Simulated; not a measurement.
# AlH3 (model cell, started as ReO3 type): following an unstable mode, part 2 of 3

Aim: this structure of AlH3 (model cell, started as ReO3 type) is to be tested for unstable modes, and one is followed downhill.

DFT PBEsol, scalar-relativistic, plane waves, PAW.

So far, highest frequency on the path or at a solved wavevector (cm⁻¹): step 2 (phonons on a q mesh) 2152. Also lowest frequency on the path (cm⁻¹): step 2 -315.

The structure was built from a prototype and need not be the compound's stable phase.

**5. Energy along the mode, all amplitudes (two of the runs are shown above)**

An imaginary frequency means negative curvature, so the energy should fall and then rise again as anharmonic terms take over.

Numbers from this step:

* depth at the lowest point sampled: 7.036 meV/atom
* largest atomic shift at that point: 0.45 Å

The energy from the parent by largest atomic shift:

| largest atomic shift (Å) | energy from the parent (meV/atom) |
| --- | --- |
| 0.000 | 0 |
| 0.040 | -0.146 |
| 0.080 | -0.575 |
| 0.140 | -1.68 |
| 0.220 | -3.74 |
| 0.320 | -6.32 |
| 0.450 | -7.04 |
| 0.600 | 1.25 |

Displacement at unit largest shift by atom:

| atom | x (Å) | y (Å) | z (Å) | size |
| --- | --- | --- | --- | --- |
| Al1 | 0.000 | 0.000 | 0.000 | 0.000 |
| Al2 | 0.000 | 0.000 | 0.000 | 0.000 |
| H3 | 0.000 | 0.000 | 0.707 | 0.707 |
| H4 | 0.000 | 0.000 | -0.707 | 0.707 |
| H5 | 0.000 | 0.000 | 0.707 | 0.707 |
| H6 | 0.000 | 0.000 | -0.707 | 0.707 |
| H7 | -0.707 | 0.707 | 0.000 | 1.000 |
| H8 | 0.707 | -0.707 | 0.000 | 1.000 |

The lowest of the steps tried is at 0.45 Å, 7.04 meV/atom below the parent; the bottom of the well need not coincide with a step.

**6. Relaxing from the distorted cell**

Starting from the lowest point found, all atoms and the cell are let go, so that strain and other modes of the same symmetry can join in.

File input.yaml:

```yaml
crystal:
  lattice:
    - [3.4120061138, 3.4120061138, 0.0]
    - [3.4120061138, 0.0, 3.4120061138]
    - [3.4120061138, 0.0, -3.4120061138]
  atoms:
    - { symbol: Al, position: [0.0, 0.0, 0.0] }
    - { symbol: Al, position: [0.0, 0.5, 0.5] }
    - { symbol: H, position: [0.0, 0.2966291737, 0.2033708263] }
    - { symbol: H, position: [0.0, 0.7033708263, 0.7966291737] }
    - { symbol: H, position: [0.5, 0.2966291737, 0.2033708263] }
    - { symbol: H, position: [0.5, 0.7033708263, 0.7966291737] }
    - { symbol: H, position: [0.0932583474, 0.1567416526, 0.6567416526] }
    - { symbol: H, position: [-0.0932583474, 0.8432583474, 0.3432583474] }
kpoints:
  mp_grid: { grid: [10, 10, 10] }
hamiltonian:
  xc: pbesol
scf:
  occupations: { method: fixed }
output:
  forces: true
  stress: true
  eigenvalues: true
relax:
  adjacent_minimum: "off"
  f_tol: 0.002
  max_steps: 120
  cell: { stress_tol: 0.03 }
```

The run is started by

```bash
$ dft run input.yaml --threads 4 --pin off --max-ram 7168MiB --backend cpu --events-out ev --progress --plain --runs-dir out
```

Numbers of over 12 decimals in the logs are rounded to 6 here.

The log of the run:

```text
[...]
Crystal: 8 atoms, lattice volume = 79.444 Å³
Basis set: ecut = 420 eV, 1471 PW (Γ), exchange–correlation on 72×72×72 points (8 copies of the dense FFT grid, shifted against one another)
Bands: 14, of which v1, the nominal top of the filled ones, is band 6 counted from 1 (5 counted from 0)
Symmetry: 8 space group operations
[...]
k-points: 171 of 1000
[...]
SCF iter   1: F=—  HF=-1142.748206 eV  |F-HF|=—  |Δ(HF+E_count)|=         —  Δρ=7.26e-3  dr2=2.89e-2  ethr=1.77e-3  ⟨swp⟩=4.8  Hψ=12586  notcnv=0  defer=936
[...]
SCF iter   6: F=-1142.739705 eV  HF=-1142.739705 eV  |F-HF|=3.96e-11  |Δ(HF+E_count)|=   4.49e-8  Δρ=6.39e-7  dr2=2.84e-10  ethr=9.58e-11  ⟨swp⟩=7.2  Hψ=16004  notcnv=0
SCF 1 converged in 6 iterations: F = -1142.739705 eV  dr2 = 2.84e-10
[...]
relax step   1: F+E_penalty+E_count = -1142.73970537 eV  Δ(F+E_penalty+E_count) = +0.000e0 eV  max|allowed force component| = 4.905e-2 eV/Å  Δτ_max = 0.0000 Å  P = -3.575 GPa  Ω = 79.444 Å³  (6 SCF iters, dr2 threshold 1.00e-7 eV, accepted)
Crystal: 8 atoms, lattice volume = 74.517 Å³
Basis set: ecut = 420 eV, 1441 PW (Γ), exchange–correlation on 72×72×72 points (8 copies of the dense FFT grid, shifted against one another)
[...]
iter 1 solved again at ethr=3.30e-4 eV; its pass at ethr=3.10e-3 eV (dr2=3.96e-2 eV) is discarded
[...]
SCF iter   5: F=-1142.831493 eV  HF=-1142.831493 eV  |F-HF|=8.37e-11  |Δ(HF+E_count)|=   5.81e-7  Δρ=3.29e-6  dr2=7.68e-9  ethr=3.57e-9  ⟨swp⟩=3.2  Hψ=10555  notcnv=0
SCF 2 converged in 5 iterations: F = -1142.831493 eV  dr2 = 7.68e-9
[...]
relax step   2: F+E_penalty+E_count = -1142.83149332 eV  Δ(F+E_penalty+E_count) = -9.179e-2 eV  max|allowed force component| = 4.837e-2 eV/Å  Δτ_max = 0.0550 Å  P = -0.839 GPa  Ω = 74.517 Å³  energy of the carried Pulay correction = +5.049e-3 eV  (5 SCF iters, dr2 threshold 8.00e-7 eV, accepted)
Crystal: 8 atoms, lattice volume = 68.993 Å³
Basis set: ecut = 420 eV, 1343 PW (Γ), exchange–correlation on 72×72×72 points (8 copies of the dense FFT grid, shifted against one another)
[...]
SCF iter   5: F=-1142.872940 eV  HF=-1142.872940 eV  |F-HF|=5.89e-8  |Δ(HF+E_count)|=   4.06e-7  Δρ=1.57e-5  dr2=1.39e-7  ethr=6.67e-9  ⟨swp⟩=9.7  Hψ=17224  notcnv=0
SCF 3 converged in 5 iterations: F = -1142.872940 eV  dr2 = 1.39e-7
[...]
relax step   3: F+E_penalty+E_count = -1142.87294021 eV  Δ(F+E_penalty+E_count) = -4.145e-2 eV  max|allowed force component| = 1.826e-2 eV/Å  Δτ_max = 0.1889 Å  P = +0.510 GPa  Ω = 68.993 Å³  energy of the carried Pulay correction = +1.111e-2 eV  (5 SCF iters, dr2 threshold 8.00e-7 eV, accepted)
[...]
relax step   4: F+E_penalty+E_count = -1142.87912960 eV  Δ(F+E_penalty+E_count) = -6.189e-3 eV  max|allowed force component| = 3.218e-2 eV/Å  Δτ_max = 0.0265 Å  P = +0.106 GPa  Ω = 69.815 Å³  energy of the carried Pulay correction = +1.018e-2 eV  (4 SCF iters, dr2 threshold 8.00e-7 eV, accepted)
[...]
relax step   5: F+E_penalty+E_count = -1142.88024207 eV  Δ(F+E_penalty+E_count) = -1.112e-3 eV  max|allowed force component| = 1.272e-3 eV/Å  Δτ_max = 0.0208 Å  P = -0.019 GPa  Ω = 69.634 Å³  energy of the carried Pulay correction = +1.038e-2 eV  (4 SCF iters, dr2 threshold 2.67e-7 eV, accepted)
[...]
relax step   6: F+E_penalty+E_count = -1142.88029716 eV  Δ(F+E_penalty+E_count) = -5.508e-5 eV  max|allowed force component| = 3.060e-4 eV/Å  Δτ_max = 0.0009 Å  P = +0.002 GPa  Ω = 69.590 Å³  energy of the carried Pulay correction = +1.043e-2 eV  (4 SCF iters, dr2 threshold 3.55e-9 eV, accepted)
[...]
relax step   7: F+E_penalty+E_count = -1142.87388317 eV  Δ(F+E_penalty+E_count) = +6.414e-3 eV  max|allowed force component| = 4.481e-4 eV/Å  Δτ_max = 0.0000 Å  P = -0.101 GPa  Ω = 69.590 Å³  stress off target by 1.25e-1 GPa  SCF on the basis re-selected at this cell (its energy is not comparable with the rows above)  (5 SCF iters)
[...]
relax step   8: F+E_penalty+E_count = -1142.87420382 eV  Δ(F+E_penalty+E_count) = -3.206e-4 eV  max|allowed force component| = 4.269e-4 eV/Å  Δτ_max = 0.0052 Å  P = -0.000 GPa  Ω = 69.381 Å³  energy of the carried Pulay correction = +2.331e-4 eV  (4 SCF iters, dr2 threshold 3.92e-8 eV, accepted)
[...]
SCF iter   4: F=-1142.873974 eV  HF=-1142.873974 eV  |F-HF|=9.09e-13  |Δ(HF+E_count)|=  3.38e-10  Δρ=3.09e-8  dr2=6.48e-13  ethr=1.00e-12  ⟨swp⟩=10.5  Hψ=16433  notcnv=0
SCF 9 converged in 4 iterations: F = -1142.873974 eV  dr2 = 6.48e-13
relax step   9: F+E_penalty+E_count = -1142.87397350 eV  Δ(F+E_penalty+E_count) = +2.303e-4 eV  max|allowed force component| = 4.366e-4 eV/Å  Δτ_max = 0.0000 Å  P = -0.003 GPa  Ω = 69.381 Å³  stress off target by 6.50e-3 GPa  SCF on the basis re-selected at this cell (its energy is not comparable with the rows above)  (4 SCF iters)
[...]
SCF converged after 4 iterations
Free energy (F): -1142.873974 eV
[...]
Internal energy: -1142.873974 eV  (E = F + TS)
E sigma→0 (E₀):  -1142.873974 eV
Fermi energy:    2.153047 eV
[...]
--- Forces (eV/Å), atoms counted from 1 ---
  atom   1  Al     0.00000000     0.00000000    -0.00000000
  atom   2  Al    -0.00000000    -0.00000000     0.00000000
  atom   3  H      0.00000000    -0.00000000     0.00042660
  atom   4  H     -0.00000000     0.00000000    -0.00042660
  atom   5  H      0.00000000    -0.00000000     0.00042660
  atom   6  H     -0.00000000     0.00000000    -0.00042660
  atom   7  H     -0.00043659     0.00043659    -0.00000000
  atom   8  H      0.00043659    -0.00043659     0.00000000
  max |Σ_I F_I| component: 1.08e-19 eV/Å
--- Stress (GPa, compression-positive) ---
       -0.001509       0.004993      -0.000000
        0.004993      -0.001509       0.000000
       -0.000000       0.000000      -0.004538
  P = ⅓ Tr σ = -0.0025 GPa (-0.025 kbar)
--- Band table (eV; the first three rows and the last of 171) ---
  k-point 0: bands = [... 2 lower, -1.0238, -0.8961, 0.7307, 0.8197, 2.9701, 6.5028, 6.9807, 7.1468, ... 4 higher]
  k-point 1: bands = [... 2 lower, -1.2844, -0.9686, 0.6564, 0.7297, 3.2620, 6.3891, 6.7054, 6.8083, ... 4 higher]
  k-point 2: bands = [... 2 lower, -1.2730, -0.9570, 0.4454, 0.4691, 3.8040, 5.9519, 6.7150, 6.7743, ... 4 higher]
  k-point 170: bands = [... 2 lower, -3.0736, -2.6183, -0.1889, 0.5758, 6.4281, 7.0328, 8.7690, 8.9573, ... 4 higher]
--- Relaxed structure (7 steps of the walk, 7 accepted, 2 SCFs on fresh bases) ---
  F+E_penalty+E_count = -1142.87397350 eV   max|allowed force component| = 4.366e-4 eV/Å   (the final SCF, on the basis selected at the relaxed cell)
  cell:  # Å, volume = 69.3807 Å³
    - [3.394989, 3.394989, 0.0]
    - [3.281110, 0.113879, 3.226196]
    - [3.281110, 0.113879, -3.226196]
  atoms:
    - { symbol: Al, position: [-2.5420872913454694e-19, -5.719696405527321e-19, 4.44865275985457e-19] }
    - { symbol: Al, position: [0.0, 0.500000, 0.500000] }
    - { symbol: H, position: [0.0, 0.323237, 0.176763] }
    - { symbol: H, position: [-1.3877787807814457e-17, 0.676763, 0.823237] }
    - { symbol: H, position: [0.500000, 0.323237, 0.176763] }
    - { symbol: H, position: [0.500000, 0.676763, 0.823237] }
    - { symbol: H, position: [0.143876, 0.106124, 0.606124] }
    - { symbol: H, position: [-0.143876, 0.893876, 0.393876] }
```

Elapsed: 20 s, on 4 threads of Arm Neoverse V2, shared host; peak memory 0.5 GiB.

Relaxation path:

| step | energy less that of the first step (eV) | largest force component (eV/Å) | pressure (GPa) | volume (Å³) |
| --- | --- | --- | --- | --- |
| 1 | 0.0000 | 0.0491 | -3.58 | 79.44 |
| 2 | -0.0918 | 0.0484 | -0.84 | 74.52 |
| 3 | -0.1332 | 0.0183 | 0.51 | 68.99 |
| 4 | -0.1394 | 0.0322 | 0.11 | 69.82 |
| 5 | -0.1405 | 0.0013 | -0.02 | 69.63 |
| 6 | -0.1406 | 0.0003 | 0.00 | 69.59 |
| 7* | -0.1342 | 0.0004 | -0.10 | 69.59 |
| 8 | -0.1345 | 0.0004 | 0.00 | 69.38 |
| 9* | -0.1343 | 0.0004 | 0.00 | 69.38 |

Relaxation steps marked * repeat the geometry before them on a plane-wave basis chosen anew for their cell, so energy and pressure can jump there.

The run keeps the 8 symmetry operations that it works with, so distortions that break them were not tested.

| conventional cell, symmetrised | before | after | change |
| --- | --- | --- | --- |
| a (Å) | 4.825 | 4.801 | -0.5 % |
| b (Å) | 6.824 | 6.452 | -5.4 % |
| c (Å) | 4.825 | 4.479 | -7.2 % |
| volume (Å³/atom) | 9.93 | 8.67 | -12.7 % |

The atoms that moved most (Å, as changes of fractional coordinates times the final cell):

| atom | dx | dy | dz | length |
| --- | --- | --- | --- | --- |
| H7 | -0.160 | 0.160 | 0.000 | 0.227 |
| H8 | 0.160 | -0.160 | 0.000 | 0.227 |
| H3 | 0.000 | 0.000 | 0.172 | 0.172 |
| H5 | 0.000 | 0.000 | 0.172 | 0.172 |
| H4 | 0.000 | 0.000 | -0.172 | 0.172 |
| H6 | 0.000 | 0.000 | -0.172 | 0.172 |

Numbers from this step:

| Quantity | Value |
| --- | --- |
| pressure | -0.002519 GPa |
| gap on the k-mesh | 0.8171 eV |
| volume per atom | 8.673 Å³ |

The distorted start has space group Imma; the relaxation ends in Imma.

**7. The new phase in its own primitive cell**

The relaxed structure is symmetrised, reduced to its primitive cell and relaxed tightly, as its phonons need.

File input.yaml:

```yaml
crystal:
  lattice:
    - [-2.4006196416, 3.2261957219, 2.2395709014]
    - [2.4006196416, -3.2261957219, 2.2395709014]
    - [2.4006196416, 3.2261957219, -2.2395709014]
  atoms:
    - { symbol: Al, position: [0.0, 0.0, 0.0] }
    - { symbol: Al, position: [0.5, 0.0, 0.5] }
    - { symbol: H, position: [0.1767628966, 0.0, 0.6767628966] }
    - { symbol: H, position: [0.8232371034, 0.0, 0.3232371034] }
    - { symbol: H, position: [0.1767628966, 0.5, 0.1767628966] }
    - { symbol: H, position: [0.8232371034, 0.5, 0.8232371034] }
    - { symbol: H, position: [0.6061239475, 0.8561239475, 0.75] }
    - { symbol: H, position: [0.3938760525, 0.1438760525, 0.25] }
kpoints:
  mp_grid: { grid: [8, 8, 8] }
hamiltonian:
  xc: pbesol
scf:
  occupations: { method: fixed }
output:
  forces: true
  stress: true
  eigenvalues: true
relax:
  adjacent_minimum: "off"
  f_tol: 0.001
  max_steps: 60
  cell: { stress_tol: 0.01 }
```

The log of the run:

```text
[...]
Crystal: 8 atoms, lattice volume = 69.381 Å³
Basis set: ecut = 420 eV, 1357 PW (Γ), exchange–correlation on 64×64×64 points (8 copies of the dense FFT grid, shifted against one another)
Bands: 14, of which v1, the nominal top of the filled ones, is band 6 counted from 1 (5 counted from 0)
Symmetry: 8 space group operations
[...]
k-points: 95 of 512
[...]
atoms:
    - { symbol: Al, position: [0.0, 0.0, 0.0] }
    - { symbol: Al, position: [0.500000, 0.0, 0.500000] }
    - { symbol: H, position: [0.176763, 0.0, 0.676763] }
    - { symbol: H, position: [0.8232371034, 0.0, 0.3232371034] }
    - { symbol: H, position: [0.176763, 0.5, 0.176763] }
    - { symbol: H, position: [0.8232371034, 0.5, 0.8232371034] }
    - { symbol: H, position: [0.6061239475, 0.8561239475, 0.75] }
    - { symbol: H, position: [0.393876, 0.143876, 0.250000] }
[key lines of the parts left out:]
SCF converged after 4 iterations
Free energy (F): -1142.874002 eV
Fermi energy:    2.153044 eV
P = ⅓ Tr σ = -0.0026 GPa (-0.026 kbar)
```

Elapsed: 2.4 s, on 4 threads; peak memory 0.4 GiB.

Little changed from the start: no atom moved by 0.005 Å and no cell edge by 0.1 %.

This step gave:

```yaml
pressure: -0.002579 GPa
direct_gap_on_mesh: 2.150 eV
```

The largest force component left is 0.62 meV/Å and the pressure is -0.003 GPa, within the tolerances set. The cell now holds 8.67 Å³/atom.

[end of part 2 of 3]

[Logs are printed without paths, hosts, clocks, repeated set-up lines and the standing remarks that a program may print on its own settings, such as how far it seeks lower states.]

[Hosts, paths, dates, database ids (printed as entryN), source tags and the programs' standing remarks are cut or masked in the printed files.]
